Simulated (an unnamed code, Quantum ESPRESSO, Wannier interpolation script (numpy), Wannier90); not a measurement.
## free-standing triangular Ru monolayer, spacing 3.288 A: anomalous Hall and Nernst conductivities from Wannier functions

Wanted: a Wannier model of free-standing triangular Ru monolayer, spacing 3.288 A with spin–orbit coupling, checked against the run, and its Hall response.

Main program and level: unnamed code; PBE, plane waves, spinors with spin–orbit coupling; Wannier interpolation.

Report form: the programs' logs are mostly left out.

## Step 1: The starting structure

The cell holds 1 atom: 1 Ru. Its edges and angles: a = 3.288 Å, b = 3.288 Å, c = 14.000 Å, α = 90.0°, β = 90.0°, γ = 120.0°. model lattice. Vacuum lies along c.

 

## Step 2: Self-consistent run

Without spin–orbit coupling the anomalous Hall conductivity of a collinear magnet vanishes, so the run uses two-component states. It also sets the energy scale for the windows of the Wannier step. With the coupling on, the direction of the moments lowers the symmetry and decides which components may be finite. A path through the zone is solved too, as a test for the model.

Starting order: parallel moments, majority spin along (0.00, 0.00, 1.00).

The input, input.yaml:

```yaml
crystal:
  lattice:
    - [3.288, 0.0, 0.0]
    - [-1.644, 2.847492, 0.0]
    - [0.0, 0.0, 14.0]
  atoms:
    - { symbol: Ru, position: [0.0, 0.0, 0.5], spin: 1.5, spin_axis: [0.0, 0.0, 1.0] }
kpoints:
  mp_grid: { grid: [9, 9, 1] }
  band_path:
    path:
      - [0.0, 0.0, 0.0]
      - [0.4999999689, 4.15e-08, 0.0]
      - [0.3333333126, 0.3333333955, 0.0]
      - [0.0, 0.0, 0.0]
    npoints: 15
scf:
  occupations: { method: fermi_dirac, width: 0.05 }
  n_extra_bands: 12
  max_iter: 120
hamiltonian:
  xc: pbe
  pseudopotentials: { kind: nc_fr }
magnetization:
  noncollinear: true
  spin_orbit: true
basis:
  ecutwfc: 910.0
output:
  write_bands: true
  eigenvalues: true
checkpoint:
  write: ck
```

The run is started by

```bash
$ dft run input.yaml --threads 2 --pin off --max-ram 6144MiB --backend cpu --events-out ev --progress --plain --runs-dir out
```

Run time: 39 s. Hardware: 2 threads of Arm Neoverse V2, shared host; peak memory 0.88 GiB; 77 s of CPU time.

This step gave:

```
Fermi energy  : -1.442 eV
magnetization : 2.887 μB
```

Spin moment about the atom, smooth weight 0.5 Å wide by atom:

| atom | x (μB) | y (μB) | z (μB) | size |
| --- | --- | --- | --- | --- |
| Ru1 | 0.00 | 0.00 | 2.20 | 2.20 |

The run ends ferromagnetic, in the typed pattern.

The cutoff lies under the one recommended for these potentials, to save time; total energies need not be converged at it.

## Step 3: The Wannier set

Hall sums need up to millions of k-points, far too many to solve directly. Wannier functions carry the Hamiltonian from a coarse mesh to any point. States in the frozen window are kept exactly on the mesh, and the wide outer window gives the s and p orbitals states to project on.

Trial orbitals: Ru 5s, Ru 5p and Ru 4d (18 spinor functions). The windows are counted from the Fermi energy of the run before: outer to 38.0 eV above it, frozen to 3.0 eV.

input.yaml, the sections that differ from step 2:

```yaml
kpoints:
  mp_grid: { grid: [9, 9, 1] }
checkpoint:
  read: ck
  post_process_only: true
output:
  wannier:
    kmesh: [5, 5, 1]
    projections:
      - { species: Ru, l: s, shell: 5 }
      - { species: Ru, l: p, shell: 5 }
      - { species: Ru, l: d, shell: 4 }
    seedname: w
    disentanglement:
      window: [-5.33, 36.56]
      frozen_window: [-5.33, 1.56]
      conv_tol: 1.0e-07
      mix: 1.0
    minimise: true
    conv_tol: 1.0e-05
    max_iter: 1500
    write_tb: true
    ahc: { kmesh: [15, 15, 1], sigma_tolerance_s_per_cm: 50.0 }
# crystal, scf, hamiltonian, magnetization, basis: as in step 2
```

It took 4 min on 2 threads; peak memory 2.1 GiB; 8 min of CPU time.

Read from the output:

```
gauge-invariant spread                         : 18.20 Å²
total spread                                   : 23.31 Å²
line searches of the spread                    : 61
subspace iterations                            : 55
mean miss of frozen states between mesh points : 0.03739 eV
```

w.ahc.toml

```text
mesh = [15, 15, 1]
sigma_tolerance_s_per_cm = 50.0
# the errors of sigma are of its sum over the zone: they say nothing of the Wannier model that is summed
dis_n_iter = 55
dis_converged = true
minimise_n_iter = 61
minimise_converged = true
minimise_end = "settled"
b_vectors_match_mmn = true
fermi_source = "both-meshes"

[[fermi]]
fermi_ev = -1.4303
sigma_source = "wannier-interpolation"
sigma_s_per_cm = [-0.0219, -0.0116, -295.9487]

[fermi.scan]
fermi_ev = -1.4303
bz_sum = "stratified"
sigma_s_per_cm = [-0.0219, -0.0116, -295.9487]
sigma_error_s_per_cm = [0.0304, 0.0328, 8.2814]
stratified_sigma_s_per_cm = [-0.0219, -0.0116, -295.9487]
stratified_standard_error_s_per_cm = [0.0304, 0.0328, 8.2814]
near_crossing_error_s_per_cm = 46.7784
filled_states_min_max = [7, 10]
cells_refined = 2

[fermi.scan.terms_ang2]
omega_bar = [-0.0000, 0.0000, 0.0024]
d_a = [0.0001, 0.0000, 0.0438]
d_d = [0.0000, 0.0000, 1.5473]
```

## Step 4: Sums over the zone

The Berry curvature peaks sharply where spin–orbit coupling splits states near the Fermi energy, so the sum is repeated on finer meshes, and a temperature smooths the occupation step.

A script picks the subspace from the projections, lowers the spread by a short descent, and takes spin and orbital operators from the orthonormalised projections. Pairs of states closer than 0.02 eV are damped in the spin and orbital sums (the key broadening serves the optics alone). Meshes are rounded to multiples of the Wannier mesh, and the results are averaged over the point group, which imposes its zeros and equalities. The tops of the windows are set anew from the energies on the Wannier mesh. The cell holds 14.0 Å along the normal, vacuum included. Logs give S/cm of that cell; tables and results give the sheet's conductance, and components with a current or field along the normal have no meaning. The axis is that of the majority spin, which the programs print as a positive magnetization.

The input, berry.in:

```
seed = w
model = projections
fermi_energy = -1.44237
temperature = 200
threads = 2
electrons = 8
moments = -0.000 -0.000 2.204
meshes = 55 55 1  125 125 1  185 185 1
reduce_mesh = true
outer_window = -5.33 36.55
frozen_window = -5.33 1.56
subspace_iterations = 15
spread_steps = 150
start = atomic
broadening = 0.1
plane = -0.5 -0.5 -0.0  1 0 0  0 1 0
plane_points = 61
node_window = 0.2
node_mesh = 14
tight_binding_limit = true
bands_file = bands.tsv
path = 0 0 0  0.49999997 4.15e-08 0  0.33333331 0.3333334 0  0 0 0
check_window = 1.5
```

The run is started by

```bash
$ python berry.py berry.in
```

The job ended after 8.4 s (2 threads; peak memory 0.41 GiB).

The model follows the run's bands within 1.5 eV of the Fermi energy to 25 meV r.m.s. and 245 meV at worst, inside the 50 and 400 meV that were set as limits.

Wannier model against the run's bands. Electronic bands along the path, in eV, zero at the Fermi level of the self-consistent run; # counts the bands kept:

| point | #5 | #6 | #7 | #8 | #9 | #10 | #11 | #12 |
| --- | --- | --- | --- | --- | --- | --- | --- | --- |
| Γ | -1.64 | -1.36 | -1.20 | -0.26 | -0.03 | -0.01 | 0.67 | 0.82 |
| 0.47 of the way | -1.67 | -1.36 | -1.18 | -0.41 | -0.20 | 0.28 | 0.51 | 0.62 |
| M | -1.46 | -0.82 | -0.33 | 0.48 | 0.67 | 1.50 | 2.23 | 2.47 |
| 0.53 of the way | -1.14 | -1.07 | -0.64 | 0.16 | 0.39 | 0.69 | 3.97 | 4.22 |
| K | -1.68 | -0.48 | -0.36 | -0.33 | -0.23 | 0.70 | 4.45 | 5.64 |
| 0.47 of the way | -1.53 | -1.21 | -0.68 | -0.44 | -0.29 | 0.45 | 0.46 | 1.15 |
| Γ | -1.64 | -1.36 | -1.20 | -0.26 | -0.03 | -0.01 | 0.67 | 0.82 |

The same for DFT:

| point | #5 | #6 | #7 | #8 | #9 | #10 | #11 | #12 |
| --- | --- | --- | --- | --- | --- | --- | --- | --- |
| Γ | -1.64 | -1.36 | -1.20 | -0.26 | -0.03 | -0.01 | 0.67 | 0.82 |
| M | -1.46 | -0.81 | -0.34 | 0.47 | 0.67 | 1.48 | 1.94 | 2.27 |
| K | -1.69 | -0.48 | -0.37 | -0.33 | -0.24 | 0.69 | 4.21 | 4.96 |
| Γ | -1.64 | -1.36 | -1.20 | -0.26 | -0.03 | -0.01 | 0.67 | 0.82 |

On the meshes from coarse to fine the Hall conductance at 200 K reads -1.045, -1.040 and -1.053 e²/h. The last step changes it by about 1 %, so at the Fermi energy the sum has settled for this model.

On the meshes from coarse to fine the spin Hall component z:xy at 200 K reads -0.300, -0.300 and -0.301 (hbar/e) e²/h. The last step changes it by under 1 %, so at the Fermi energy the sum has settled for this model.

T = 200 K, mesh [185, 185, 1]. The anomalous Hall conductivity, xy by shift of the Fermi energy, zero at the neutral filling:

| shift of the Fermi energy (eV) | anomalous Hall conductivity, xy (e²/h) |
| --- | --- |
| -1.50 | -1.27 |
| -1.35 | -1.16 |
| -1.20 | -0.555 |
| -1.05 | -0.953 |
| -0.95 | -1.54 |
| -0.80 | -3.41 |
| -0.65 | -2.28 |
| -0.50 | 0.239 |
| -0.35 | -1.25 |
| -0.20 | -1.64 |
| -0.05 | -1.19 |
| 0.00 | -1.05 |
| 0.05 | -0.875 |
| 0.20 | -0.45 |
| 0.35 | -0.88 |
| 0.50 | 0.232 |
| 0.65 | 1.85 |
| 0.80 | 0.488 |
| 0.95 | 0.264 |
| 1.05 | 0.403 |
| 1.20 | 0.913 |
| 1.35 | 1.71 |
| 1.50 | 0.838 |

T = 200 K, mesh [185, 185, 1]. The spin Hall conductivity, z:xy by shift of the Fermi energy, zero at the neutral filling:

| shift of the Fermi energy (eV) | spin Hall conductivity, z:xy ((hbar/e) e²/h) |
| --- | --- |
| -1.50 | -0.115 |
| -1.35 | 0.243 |
| -1.20 | 0.097 |
| -1.05 | 0.176 |
| -0.95 | 0.262 |
| -0.80 | -0.163 |
| -0.65 | -0.033 |
| -0.50 | -0.224 |
| -0.35 | -0.012 |
| -0.20 | -0.502 |
| -0.05 | -0.348 |
| 0.00 | -0.301 |
| 0.05 | -0.211 |
| 0.20 | -0.005 |
| 0.35 | 0.086 |
| 0.50 | 0.207 |
| 0.65 | 0.963 |
| 0.80 | 0.32 |
| 0.95 | 0.201 |
| 1.05 | 0.264 |
| 1.20 | 0.508 |
| 1.35 | 0.894 |
| 1.50 | 0.471 |

Sign(Ω) log10(1 + |Ω|/Å²), Ω along z of the filled states over k along [1.0, 0.0, 0.0] and k along [0.0, 1.0, 0.0].

Ten even steps from '_' (-0.59) to '@' (1.17), each cell a mean:
```
============================================++==============
====++++====--============++++============++++==++++========
====++****++============++******++========++--::::--++======
====++**----------====--------==**++======++--::::::--======
======++--::----==========--------==========++--::::::--++==
========------====++++++++======----========++++==----==++++
==========--====++**********++++====--==========++++++++++==
==========--==++++####%%%%%%####**++========================
========----==++**##%%@@@@@@@@%%##**++====--================
====++**----==++**##%%@@@@%%##@@@@%%##++====----++++========
====++##--::--==++##%%@@@@##--__##@@%%##++====----++**++====
====++**++--::==++**##%%@@@@##--::@@@@%%**++==--::--##++====
========++++----==++**##%%@@@@%%@@@@@@%%##++====----**++====
================--====++##%%@@@@@@@@@@%%##++++==----========
========================++**##%%%%%%%%##**++================
==++++++++++==========--====++**********++++====--==========
++++==----==++++========----====++++++++++====------========
==++--::::::--++==========--::----==========----::--++======
======--::::::--++======++**==--::------==----------##++====
======++--::::--++========++**##**++==========++****##++====
========++++==++++============++++================++++++====
============++++============================================
```
Columns: k along [1.0, 0.0, 0.0] from -0.5 to 0.5; rows upwards: k along [0.0, 1.0, 0.0] from -0.5 to 0.5.

## Step 5: The same on the program's own minimised functions

The Hall conductivity doesn't hang on the choice of functions if both span the same states, so a second set is a check.

The input, berry.in:

```
seed = w
model = tb_file
fermi_energy = -1.44237
temperature = 200
threads = 2
electrons = 8
moments = -0.000 -0.000 2.204
meshes = 55 55 1  125 125 1
all_quantities = false
reduce_mesh = true
bands_file = bands.tsv
path = 0 0 0  0.49999997 4.15e-08 0  0.33333331 0.3333334 0  0 0 0
check_window = 1.5
```

The run is started by

```bash
$ python berry.py berry.in
```

Elapsed: 0.97 s, on 2 threads; peak memory 0.08 GiB.

This step gave:

```yaml
miss_along_the_path_near_the_fermi_energy_r_m_s: 0.01479 eV
total_spread: 23.31 Å²
```

On the same mesh the Hall value goes from -1.04 to -1.02 e²/h, a change of 2.0 %, so on this mesh it hardly hangs on this choice. The Nernst value goes from -0.54 to -0.31 nA/K.

## Step 6: Another try

One choice of the model is changed to see whether the results hang on it: a narrow outer window.

The input, berry.in:

```
seed = w
model = projections
fermi_energy = -1.44237
temperature = 200
threads = 2
electrons = 8
moments = -0.000 -0.000 2.204
meshes = 55 55 1  125 125 1
reduce_mesh = true
frozen_window = -5.33 1.56
subspace_iterations = 15
spread_steps = 150
start = atomic
broadening = 0.1
outer_window = -5.33 7.08
bands_file = bands.tsv
path = 0 0 0  0.49999997 4.15e-08 0  0.33333331 0.3333334 0  0 0 0
check_window = 1.5
```

The run is started by

```bash
$ python berry.py berry.in
```

It took 4.5 s on 2 threads; peak memory 0.41 GiB; 5.7 s of CPU time.

This step gave:

| Item | Value |
| --- | --- |
| gauge-invariant spread | 34.20 Å² |
| miss along the path near the Fermi energy, r.m.s. | 0.05500 eV |
| miss along the path near the Fermi energy, largest | 0.3780 eV |
| total spread | 69.90 Å² |

The miss along the path goes from 25 to 55 meV r.m.s. That is beyond the limits, so its sums don't count.

## Step 7: Another try

One choice of the model is changed to see whether the results hang on it: a higher frozen window.

berry.in: that of step 6 with these lines changed.

```diff
@@ -9,3 +9,3 @@
 reduce_mesh = true
-frozen_window = -5.33 1.56
+outer_window = -5.33 36.55
 subspace_iterations = 15
@@ -14,3 +14,3 @@
 broadening = 0.1
-outer_window = -5.33 7.08
+frozen_window = -5.33 3.83
 bands_file = bands.tsv
```

The run is started by

```bash
$ python berry.py berry.in
```

The job ended after 5.8 s (2 threads; peak memory 0.41 GiB; 7 s of CPU time).

This step gave:

| Item | Value |
| --- | --- |
| gauge-invariant spread | 26.76 Å² |
| miss along the path near the Fermi energy, r.m.s. | 0.05411 eV |
| miss along the path near the Fermi energy, largest | 0.3681 eV |
| total spread | 44.59 Å² |

The miss along the path goes from 25 to 54 meV r.m.s. That is beyond the limits, so its sums don't count.

## Step 8: Size in conductance quanta

The log gives -291.3 S/cm for a cell 14.00 Å high. A sheet's conductance is that value times the height: -291.3 S/cm × 14.00×10⁻⁸ cm = -4.079×10⁻⁵ S. One quantum is e²/h = 3.874×10⁻⁵ S, so the sheet carries -1.053 e²/h, whatever the vacuum. The Fermi energy cuts bands here, so a value near a whole number is no sign of quantisation.

## Step 9: Outcome

```yaml
state: ferromagnetic
anomalous_hall_conductivity_at_200_k_sigma_xy: -1.053 e²/h
anomalous_nernst_conductivity_at_200_k: -0.57 nA/K, in doubt
spin_hall_conductivity_z_xy_spin_current_field_at_200_k: -0.301 (hbar/e) e²/h
wannier_functions: 18, miss along the path 25 meV r.m.s. near the Fermi energy
```

**Reading.** At 200 K the intrinsic Hall conductivity of the sheet is -1.05 e²/h. The spin Hall conductivity z:xy is -0.301 (hbar/e) e²/h. Two sets of Wannier functions give Hall values 2.0 % apart on the same mesh. In doubt: the Nernst value (on a common mesh another Wannier model of this state gives -0.311 against -0.542 for one component). A shift of the Fermi energy by ±0.1 eV moves the largest component between -1.29 and -0.667 e²/h, so doping, disorder or another functional can change it much. Leaving out the off-diagonal position elements (the tight-binding limit) moves the Hall vector by 0.49 %. The curvature on the map reaches about 58 Å². In the results only the spin Hall component with the spin along the moments is given; where spin–orbit splittings are small, it also hangs on the damping of close pairs (0.02 eV here). Only the intrinsic part is computed; wherever there are carriers, scattering adds side-jump and skew parts of either sign. The typed magnetic state was kept; it was not shown to be the lowest, and a real sample may order otherwise. The atoms were not relaxed.

[Logs and program files are shortened in this print: banners, set-up blocks, solver, clock and traceback lines can be left out without a mark of their own.]

[Logs are printed without paths, hosts, clocks, repeated set-up lines and the standing remarks that a program may print on its own settings, such as how far it seeks lower states.]

[Hosts, paths, dates, database ids (printed as entryN), source tags and the programs' standing remarks are cut or masked in the printed files.]

[Where a cell is said to come from a database of computed structures, the database is the Materials Project.]

[Lattice constants of own cells that a recipe calls measured were typed without a cited source.]

[This study's Quantum ESPRESSO runs used version 7.5.]
